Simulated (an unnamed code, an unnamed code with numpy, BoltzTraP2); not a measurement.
# NaLuSe2 (invented, CuAu-ordered zincblende type): band edges, effective masses and transport, part 3 of 4

Aim: where do the bands of NaLuSe2 (invented, CuAu-ordered zincblende type) have their extrema, how heavy are electrons and holes, and what Seebeck coefficient follows?

unnamed code; DFT PBEsol, scalar-relativistic, plane waves, PAW.

So far, gap on the ground-state mesh (eV): step 2 (a first look on a coarse mesh) 2.04; step 3 (relaxing cell and atoms) 2.69; step 4 (relaxing cell and atoms, k-mesh 6×6×4, smearing width 0.02 eV) 2.64. The relaxed cell has a = 4.315, c = 6.851 Å (conventional setting).

## Step 7: Curvature at the band edges

The curvature is taken from levels at small steps around each extremum, in 13 directions and at two step lengths.

Input file input.yaml:

```yaml
crystal:
  lattice:
    - [4.3145705579, 0.0, 0.0]
    - [0.0, 4.3145705579, 0.0]
    - [0.0, 0.0, 6.8505485307]
  atoms:
    - { symbol: Na, position: [0.0, 0.0, 0.0] }
    - { symbol: Lu, position: [0.5, 0.5, 0.5] }
    - { symbol: Se, position: [0.0, 0.5, 0.2749639394] }
    - { symbol: Se, position: [0.5, 0.0, 0.7250360606] }
kpoints:
  mp_grid: { grid: [6, 6, 4] }
hamiltonian:
  xc: pbesol
scf:
  occupations: { method: gaussian, width: 0.01 }
  n_extra_bands: 10
output:
  eigenvalues: true
  eigenstates:
    kpoints:
      - [0.0, 0.0, 0.0]
      - [0.005493482, 0.0, 0.0]
      - [0.0, 0.005493482, 0.0]
      - [0.0, 0.0, 0.008722389]
      - [0.003884478, 0.003884478, 0.0]
      - [0.003884478, -0.003884478, 0.0]
      - [0.003884478, 0.0, 0.006167661]
      - [0.003884478, 0.0, -0.006167661]
      [... 204 more points cut here ...]
checkpoint:
  read: start.run
  write: ck
  compress: false
  write_wavefunctions: false
  write_every: 100000
```

Run with:

```sh
> dft run input.yaml --threads 2 --pin off --max-ram 5120MiB --backend cpu --events-out ev --progress --plain --runs-dir out
```

Numbers of over 12 decimals in the logs are rounded to 6 here.

The program printed:

```text
[...]
Crystal: 4 atoms, lattice volume = 127.527 Å³
Basis set: ecut = 420 eV, 2495 PW (Γ)
Bands: 43, of which v1, the nominal top of the filled ones, is band 33 counted from 1 (32 counted from 0)
Symmetry: 8 space group operations
[...]
k-points: 30 of 144 (time reversal used)
[...]
SCF iter   2: F=-26941.196289 eV  HF=-26941.196289 eV  |F-HF|=2.18e-11  |Δ(HF+E_count)|=   2.70e-8  Δρ=4.21e-7  dr2=2.53e-10  ethr=1.16e-12  ⟨swp⟩=8.8  Hψ=7280  notcnv=0
SCF 1 converged in 2 iterations: F = -26941.196289 eV  dr2 = 2.53e-10
[...]
SCF converged after 2 iterations
Free energy (F): -26941.196289 eV
[...]
Internal energy: -26941.196289 eV  (E = F + TS)
E sigma→0 (E₀):  -26941.196289 eV
Fermi energy:    5.848349 eV
[...]
--- Band table (eV; the first three rows and the last of 30) ---
  k-point 0: bands = [... 29 lower, 3.4159, 3.4563, 4.4753, 4.4753, 7.1695, 8.1602, 8.1837, 9.0358, ... 6 higher]
  k-point 1: bands = [... 29 lower, 3.3981, 3.3981, 4.5016, 4.5016, 7.4812, 8.2768, 8.5096, 9.0386, ... 6 higher]
  k-point 2: bands = [... 29 lower, 3.3811, 3.3811, 4.5272, 4.5272, 7.7171, 8.6337, 9.0413, 9.2346, ... 6 higher]
  k-point 29: bands = [... 29 lower, 3.2257, 3.6533, 3.8389, 3.8389, 7.4696, 7.4696, 9.1133, 9.1514, ... 6 higher]
```

The job ended after 87 s (2 threads of Arm Neoverse V1, shared host; peak memory 0.76 GiB).

This step gave:

```yaml
gap: 2.642 eV
least_direct_gap_at_the_extrema: 2.694 eV
```

Principal masses from central differences at 0.008 and 0.03 1/Å; none where several bands meet, where no mass tensor could be fitted or where the gap at the point is too small for a parabola. Band extrema:

| band | point | k1 | k2 | k3 | valleys in the zone | degeneracy | E - E_VBM (eV) | direct gap there (eV) | m1 (m_e) | m2 (m_e) | m3 (m_e) | DOS mass of one valley (m_e) | conductivity mass (m_e) | non-parabolicity (1/eV) |
| --- | --- | --- | --- | --- | --- | --- | --- | --- | --- | --- | --- | --- | --- | --- |
| conduction | Γ | 0 | 0 | 0 | 1 | 1 | 2.642 | 2.694 | 0.296 | 0.296 | 0.489 | 0.35 | 0.341 | - |
| conduction | M | -0.5 | -0.5 | 0 | 1 | 2 | 2.748 | 3.249 | - | - | - | - | - | - |
| valence | Z | 0 | 0 | -0.5 | 1 | 2 | 0 | 3.19 | - | - | - | - | - | - |
| valence | M | -0.5 | -0.5 | 0 | 1 | 1 | -0.5011 | 3.249 | 0.956 | 6.85 | 6.85 | 3.55 | 2.24 | - |

Cartesian directions of the cell. Directional masses, by row:

| band | point | branch from the edge | offset from the edge (eV) | m along 100 (m_e) | m along 010 (m_e) | m along 001 (m_e) | m along 110 (m_e) | m along 101 (m_e) | m along 011 (m_e) | m along 111 (m_e) |
| --- | --- | --- | --- | --- | --- | --- | --- | --- | --- | --- |
| conduction | Γ | 1 | 0 | 0.296 | 0.296 | 0.488 | 0.296 | 0.369 | 0.369 | 0.341 |
| conduction | M | 1 | 0 | 2.66 | 2.66 | 1.74 | 1.41 | 2.11 | 2.11 | 1.5 |
| conduction | M | 2 | 0 | 0.683 | 0.683 | 1.74 | 0.892 | 0.982 | 0.982 | 1.07 |
| valence | Z | 1 | 0 | 8.63 | 8.63 | 6.43 | 1.99 | 7.37 | 7.37 | 2.58 |
| valence | Z | 2 | 0 | 0.524 | 0.524 | 6.43 | 0.661 | 0.971 | 0.971 | 0.942 |
| valence | M | 1 | 0 | 6.73 | 6.73 | 0.949 | 6.72 | 1.68 | 1.68 | 2.25 |

Band alignment, in eV, zero at the valence-band maximum:

|  | energy (eV) |
| --- | --- |
| conduction Γ | 2.64 |
| conduction M | 2.75 |
| conduction M | 2.75 |
| valence Z | 0.00 |
| valence Z | 0.00 |
| valence M | -0.50 |

The refined gap is 2.642 eV, within a few meV of the value on the ground-state mesh. Spin–orbit coupling is left out, and with these heavy atoms it can move the edges and change the masses.

## Step 8: Transport from the interpolated bands

Boltzmann transport with one relaxation time: doping only moves the chemical potential, and τ drops out of the Seebeck and Hall coefficients.

This step: DFT PBEsol, scalar-relativistic, plane waves, PAW (unnamed code with numpy post-processing).

Numbers from this step:

| Item | Value |
| --- | --- |
| hole density-of-states mass at 300 K | 6.58 m_e, all valleys |
| electron density-of-states mass at 300 K | 0.415 m_e, all valleys; rough where light |
| gap used | 2.642 eV |

Rigid bands, constant relaxation time; rows that the mesh does not resolve are left out; y agrees with x. Transport, by row, the first 40 of 48 rows:

| T (K) | doping (cm^-3, + holes) | mu - E_VBM (eV) | S x (uV/K) | S z (uV/K) | sigma/tau x (1/(Ω m s)) | sigma/tau z (1/(Ω m s)) | kappa_e/tau x (W/(m K s)) | kappa_e/tau z (W/(m K s)) | S² sigma/tau x (W/(m K² s)) | S² sigma/tau z (W/(m K² s)) | R_H, B along z (cm³/C) | Lorenz number (1e-8 V²/K²) | conductivity mass (m_e) | minority/majority carriers | mean S with tau ~ 1/DOS (uV/K) |
| --- | --- | --- | --- | --- | --- | --- | --- | --- | --- | --- | --- | --- | --- | --- | --- |
| 300 | -1.00e21 | 2.895 | -66.3 | -41.5 | 3.49e19 | 1.52e19 | 2.46e14 | 9.57e13 | 1.53e11 | 2.62e10 | -0.00795 | 2.3 | 0.995 | 9.90e-50 | -29.3 |
| 300 | -3.00e20 | 2.801 | -108 | -93.7 | 1.18e19 | 6.38e18 | 8.43e13 | 4.04e13 | 1.38e11 | 5.60e10 | -0.0289 | 2.32 | 0.844 | 1.20e-47 | -6.1 |
| 300 | -1.00e20 | 2.748 | -142.8 | -133.7 | 4.87e18 | 2.77e18 | 3.87e13 | 2.00e13 | 9.94e10 | 4.95e10 | -0.0861 | 2.59 | 0.676 | 2.90e-46 | 18.6 |
| 300 | -3.00e19 | 2.701 | -177.7 | -171.6 | 1.88e18 | 1.09e18 | 1.62e13 | 8.75e12 | 5.94e10 | 3.22e10 | -0.261 | 2.83 | 0.523 | 6.10e-45 | -45.7 |
| 300 | -1.00e19 | 2.661 | -231.5 | -226.7 | 7.18e17 | 4.21e17 | 6.04e12 | 3.32e12 | 3.85e10 | 2.17e10 | -0.731 | 2.76 | 0.455 | 8.30e-44 | -125.1 |
| 300 | -3.00e18 | 2.624 | -316.8 | -312.7 | 2.28e17 | 1.34e17 | 1.85e12 | 1.02e12 | 2.29e10 | 1.31e10 | -2.36 | 2.67 | 0.43 | 1.10e-42 | -220.3 |
| 300 | -1.00e18 | 2.594 | -405.8 | -401.9 | 7.73e16 | 4.56e16 | 6.18e11 | 3.43e11 | 1.27e10 | 7.36e9 | -7.03 | 2.63 | 0.422 | 1.10e-41 | -311.9 |
| 300 | -1.00e17 | 2.534 | -601.6 | -597.8 | 7.78e15 | 4.59e15 | 6.18e10 | 3.43e10 | 2.82e9 | 1.64e9 | -70 | 2.61 | 0.419 | 1.20e-39 | -508.8 |
| 300 | 1.00e17 | 0.2159 | 948.7 | 870.1 | 1.71e15 | 1.74e14 | 8.84e9 | 4.88e8 | 1.54e9 | 1.31e8 | 41.1 | 1.68 | 2.35 | 1.20e-39 | 890.4 |
| 300 | 1.00e18 | 0.1564 | 750.3 | 671.7 | 1.71e16 | 1.73e15 | 8.84e10 | 4.88e9 | 9.65e9 | 7.82e8 | 4.11 | 1.68 | 2.35 | 1.20e-41 | 692 |
| 300 | 3.00e18 | 0.1279 | 655.7 | 577 | 5.14e16 | 5.20e15 | 2.65e11 | 1.46e10 | 2.21e10 | 1.73e9 | 1.37 | 1.68 | 2.35 | 1.30e-42 | 597.4 |
| 300 | 1.00e19 | 0.0967 | 552.1 | 473.4 | 1.72e17 | 1.73e16 | 8.84e11 | 4.87e10 | 5.23e10 | 3.87e9 | 0.41 | 1.68 | 2.35 | 1.20e-43 | 494 |
| 300 | 3.00e19 | 0.0679 | 457.8 | 379 | 5.14e17 | 5.12e16 | 2.65e12 | 1.46e11 | 1.08e11 | 7.36e9 | 0.136 | 1.68 | 2.35 | 1.30e-44 | 400.4 |
| 300 | 1.00e20 | 0.0355 | 355.2 | 276.1 | 1.72e18 | 1.65e17 | 8.82e12 | 4.80e11 | 2.16e11 | 1.26e10 | 0.0405 | 1.68 | 2.35 | 1.10e-45 | 300 |
| 300 | 3.00e20 | 0.0035 | 263.7 | 183.9 | 5.15e18 | 4.48e17 | 2.63e13 | 1.39e12 | 3.58e11 | 1.51e10 | 0.0131 | 1.68 | 2.36 | 1.00e-46 | 214.8 |
| 300 | 1.00e21 | -0.0392 | 168.4 | 89.1 | 1.70e19 | 1.08e18 | 8.60e13 | 4.22e12 | 4.83e11 | 8.60e9 | 0.00365 | 1.67 | 2.4 | 6.00e-48 | 140 |
| 600 | -1.00e21 | 2.88 | -118.2 | -77.5 | 3.46e19 | 1.34e19 | 4.43e14 | 1.38e14 | 4.84e11 | 8.02e10 | -0.0078 | 2.06 | 1.02 | 8.20e-25 | -50.9 |
| 600 | -3.00e20 | 2.769 | -185.3 | -151.8 | 1.14e19 | 5.39e18 | 1.53e14 | 5.49e13 | 3.91e11 | 1.24e11 | -0.028 | 2.14 | 0.901 | 2.30e-23 | -38.4 |
| 600 | -1.00e20 | 2.695 | -250.7 | -221 | 4.19e18 | 2.12e18 | 6.08e13 | 2.34e13 | 2.63e11 | 1.04e11 | -0.0861 | 2.3 | 0.806 | 2.90e-22 | -78.4 |
| 600 | -3.00e19 | 2.625 | -332.9 | -305.2 | 1.36e18 | 7.08e17 | 2.09e13 | 8.34e12 | 1.50e11 | 6.59e10 | -0.287 | 2.44 | 0.742 | 3.80e-21 | -161.7 |
| 600 | -1.00e19 | 2.565 | -418.4 | -391.4 | 4.67e17 | 2.46e17 | 7.37e12 | 2.98e12 | 8.17e10 | 3.78e10 | -0.86 | 2.5 | 0.716 | 3.60e-20 | -249.7 |
| 600 | -3.00e18 | 2.502 | -518.3 | -491.7 | 1.42e17 | 7.52e16 | 2.26e12 | 9.17e11 | 3.81e10 | 1.82e10 | -2.86 | 2.52 | 0.706 | 4.10e-19 | -351 |
| 600 | -1.00e18 | 2.445 | -611.9 | -585.4 | 4.75e16 | 2.52e16 | 7.58e11 | 3.08e11 | 1.78e10 | 8.64e9 | -8.58 | 2.53 | 0.703 | 3.70e-18 | -444.9 |
| 600 | -1.00e17 | 2.326 | -809.8 | -783.3 | 4.76e15 | 2.53e15 | 7.60e10 | 3.09e10 | 3.12e9 | 1.55e9 | -85.8 | 2.53 | 0.702 | 3.70e-16 | -643 |
| 600 | 1.00e17 | 0.4884 | 1009 | 944.2 | 1.60e15 | 8.84e13 | 1.09e10 | 5.46e8 | 1.63e9 | 78800000 | 37.8 | 1.13 | 2.57 | 3.70e-16 | 998.4 |
| 600 | 1.00e18 | 0.3694 | 810.2 | 745.8 | 1.60e16 | 8.84e14 | 1.09e11 | 5.46e9 | 1.05e10 | 4.92e8 | 3.78 | 1.13 | 2.57 | 3.70e-18 | 800 |
| 600 | 3.00e18 | 0.3125 | 715.5 | 651.1 | 4.80e16 | 2.65e15 | 3.26e11 | 1.64e10 | 2.46e10 | 1.12e9 | 1.26 | 1.13 | 2.57 | 4.10e-19 | 705.3 |
| 600 | 1.00e19 | 0.2502 | 611.8 | 547.4 | 1.60e17 | 8.82e15 | 1.09e12 | 5.46e10 | 5.99e10 | 2.64e9 | 0.378 | 1.13 | 2.57 | 3.70e-20 | 601.7 |
| 600 | 3.00e19 | 0.1931 | 517.1 | 452.9 | 4.80e17 | 2.63e16 | 3.26e12 | 1.64e11 | 1.28e11 | 5.40e9 | 0.126 | 1.13 | 2.57 | 4.10e-21 | 507.3 |
| 600 | 1.00e20 | 0.1299 | 413.4 | 349.5 | 1.60e18 | 8.62e16 | 1.09e13 | 5.45e11 | 2.73e11 | 1.05e10 | 0.0377 | 1.13 | 2.58 | 3.60e-22 | 404.5 |
| 600 | 3.00e20 | 0.0704 | 318.6 | 256.1 | 4.77e18 | 2.46e17 | 3.26e13 | 1.63e12 | 4.84e11 | 1.61e10 | 0.0125 | 1.14 | 2.59 | 3.80e-23 | 312.4 |
| 600 | 1.00e21 | -0.0015 | 214.3 | 157 | 1.57e19 | 6.98e17 | 1.09e14 | 5.43e12 | 7.19e11 | 1.72e10 | 0.00371 | 1.16 | 2.64 | 2.80e-24 | 216 |
| 900 | -1.00e21 | 2.855 | -155.8 | -106 | 3.41e19 | 1.16e19 | 5.94e14 | 1.52e14 | 8.28e11 | 1.30e11 | -0.00762 | 1.87 | 1.06 | 2.20e-16 | -72.9 |
| 900 | -3.00e20 | 2.722 | -238.7 | -192.2 | 1.09e19 | 4.43e18 | 1.97e14 | 5.59e13 | 6.19e11 | 1.64e11 | -0.027 | 1.91 | 0.969 | 4.20e-15 | -95 |
| 900 | -1.00e20 | 2.624 | -320.5 | -275.6 | 3.79e18 | 1.64e18 | 7.14e13 | 2.12e13 | 3.89e11 | 1.25e11 | -0.083 | 1.98 | 0.918 | 4.40e-14 | -157.1 |
| 900 | -3.00e19 | 2.525 | -417.3 | -373.1 | 1.16e18 | 5.17e17 | 2.25e13 | 6.81e12 | 2.03e11 | 7.20e10 | -0.279 | 2.02 | 0.891 | 5.20e-13 | -248.8 |
| 900 | -1.00e19 | 2.439 | -509.6 | -465.6 | 3.92e17 | 1.75e17 | 7.64e12 | 2.33e12 | 1.02e11 | 3.80e10 | -0.841 | 2.04 | 0.882 | 4.80e-12 | -339.8 |
| 900 | -3.00e18 | 2.345 | -612.5 | -568.6 | 1.18e17 | 5.29e16 | 2.31e12 | 7.04e11 | 4.42e10 | 1.71e10 | -2.81 | 2.05 | 0.879 | 5.40e-11 | -442.3 |
| 900 | -1.00e18 | 2.259 | -706.9 | -663 | 3.93e16 | 1.77e16 | 7.70e11 | 2.35e11 | 1.96e10 | 7.76e9 | -8.42 | 2.05 | 0.878 | 4.90e-10 | -536.6 |
| 900 | -1.00e17 | 2.081 | -905.2 | -861.3 | 3.93e15 | 1.77e15 | 7.71e10 | 2.36e10 | 3.22e9 | 1.31e9 | -84.2 | 2.05 | 0.877 | 4.90e-8 | -734.9 |

Mean of the diagonal. The Seebeck coefficient by p-type doping:

| p-type doping (cm^-3) | 300 K (μV/K) | 600 K (μV/K) | 900 K (μV/K) |
| --- | --- | --- | --- |
| 1.0e17 | 922 | 987 | 1018 |
| 1.0e18 | 724 | 789 | 820 |
| 3.0e18 | 630 | 694 | 725 |
| 1.0e19 | 526 | 590 | 621 |
| 3.0e19 | 432 | 496 | 527 |
| 1.0e20 | 329 | 392 | 423 |
| 3.0e20 | 237 | 298 | 328 |
| 1.0e21 | 142 | 195 | 225 |

The density of states has structure finer than the step of the table below, so its rows give means over 0.1 eV, whole bins alone (the curve runs from -1.5 to 4.14 eV). Peaks (eV: height): -1.22: 10.3, -1.04: 13.7, -0.80: 11.2, -0.52: 5.38, -0.10: 7.43, 3.70: 7.59.

The density of states by energy, zero at the valence-band maximum; means over each step:

| energy (eV) | density of states (states/eV/cell) |
| --- | --- |
| -1.4 | 2.82 |
| -1.3 | 5.92 |
| -1.2 | 8.07 |
| -1.1 | 11.6 |
| -1.0 | 9.83 |
| -0.9 | 2.94 |
| -0.8 | 8.56 |
| -0.7 | 5.32 |
| -0.6 | 3.13 |
| -0.5 | 4.41 |
| -0.4 | 3.85 |
| -0.3 | 3.43 |
| -0.2 | 3.87 |
| -0.1 | 5.63 |
| 0.0 | 1.11 |
| 0.1 | 0 |
| 0.2 | 0 |
| 0.3 | 0 |
| 0.4 | 0 |
| 0.5 | 0 |
| 0.6 | 0 |
| 0.7 | 0 |
| 0.8 | 0 |
| 0.9 | 0 |
| 1.0 | 0 |
| 1.1 | 0 |
| 1.2 | 0 |
| 1.3 | 0 |
| 1.4 | 0 |
| 1.5 | 0 |
| 1.6 | 0 |
| 1.7 | 0 |
| 1.8 | 0 |
| 1.9 | 0 |
| 2.0 | 0 |
| 2.1 | 0 |
| 2.2 | 0 |
| 2.3 | 0 |
| 2.4 | 0 |
| 2.5 | 0 |
| 2.6 | 0.00190 |
| 2.7 | 0.0613 |
| 2.8 | 0.666 |
| 2.9 | 1.27 |
| 3.0 | 1.72 |
| 3.1 | 1.83 |
| 3.2 | 2.02 |
| 3.3 | 2.19 |
| 3.4 | 2.42 |
| 3.5 | 2.79 |
| 3.6 | 3.78 |
| 3.7 | 6.50 |
| 3.8 | 4.37 |
| 3.9 | 3.44 |
| 4.0 | 3.08 |

Settings: bands on 14×14×8 points, 1163 star functions (5 a point), sums on 77×77×50; no shift of the gap.

The thermal density-of-states mass of electrons, 0.41 mₑ, differs from 0.35 mₑ from the curvature and the valley count: higher valleys or non-parabolic bands add states within kT.

## Step 9: BoltzTraP2

BoltzTraP2 reads the same dense bands, as an independent check.

This step: DFT PBEsol, scalar-relativistic, plane waves, PAW; rigid bands, constant relaxation time (BoltzTraP2 26.3.1).

Run with:

```sh
> btp2 -vv -n 2 interpolate -m 8 -e -0.12 -E 0.12 boltztrap.boltztrap
> btp2 -vv -n 2 integrate interpolation.bt2 250:800:250
```

The program printed:

```text
[... loader messages cut ...]
INFO    │ successfully loaded a VASP calculation
INFO    │ Fermi energy: 0.214923
INFO    │ Number of independent second-order linear response tensors: 2
INFO    │ Nvalence (before BANDANA) = 66.0
INFO    │ BANDANA output
INFO    │ 27 0.074992 0.097127 True
INFO    │ 28 0.093668 0.125531 True
INFO    │ 29 0.110272 0.128273 True
INFO    │ 30 0.124254 0.142476 True
INFO    │ 31 0.132625 0.166372 True
INFO    │ 32 0.141078 0.166372 True
INFO    │ 33 0.263473 0.318662 True
INFO    │ 34 0.267355 0.332184 True
INFO    │ 35 0.300747 0.335419 True
INFO    │ 36 0.324769 0.373010 True
INFO    │ Nvalence (after BANDANA chops off low and high lying bands) = 12.0
INFO    │ there are 180 irreducible k points in the input
INFO    │ 1440 irreducible k points have been requested
INFO    │ 16 unique rotations
INFO    │ 23040 total k points in the sphere
INFO    │ 1713 irreducible k points have been generated
INFO    │ the interpolation took 0.207 s
INFO    │ about to save the results to <dir>
INFO    │ saving the results took 0.1 s
INFO    │ successfully loaded a BT2 calculation
INFO    │ Fermi energy: 0.214923
INFO    │ sucessfully loaded interpolation.bt2
INFO    │ rebuilding the bands took 0.85 s
INFO    │ computing the DOS took 0.279 s
INFO    │ smoothing the DOS took 0.000871 s
INFO    │ Temperatures: [250. 500. 750.]
INFO    │ Fermi level from DFT: 0.214923
INFO    │ Refined Fermi level: 0.214905
INFO    │ Intrinsic chemical potential for each T: [0.21490481 0.21490481 0.21490481]
INFO    │ Chemical potentials: [0.09698838 0.09738408 0.09777977 0.09817546 0.09857116 0.09896685
INFO    │  ...
INFO    │ computing the FD moments took 0.222 s
INFO    │ trace output file: interpolation.trace
INFO    │ conductivity/seebeck output file: interpolation.condtens
INFO    │ Hall coefficient output file: interpolation.halltens
INFO    │ JSON output file: interpolation.btj
```

Elapsed: 6.2 s, on 2 threads; peak memory 0.76 GiB.

[end of part 3 of 4]

[Launcher and loader lines and one remark on files are left out of these logs.]

[Logs are printed without paths, hosts, clocks, repeated set-up lines and the standing remarks that a program may print on its own settings, such as how far it seeks lower states.]

[Hosts, paths, dates, database ids (printed as entryN), source tags and the programs' standing remarks are cut or masked in the printed files.]
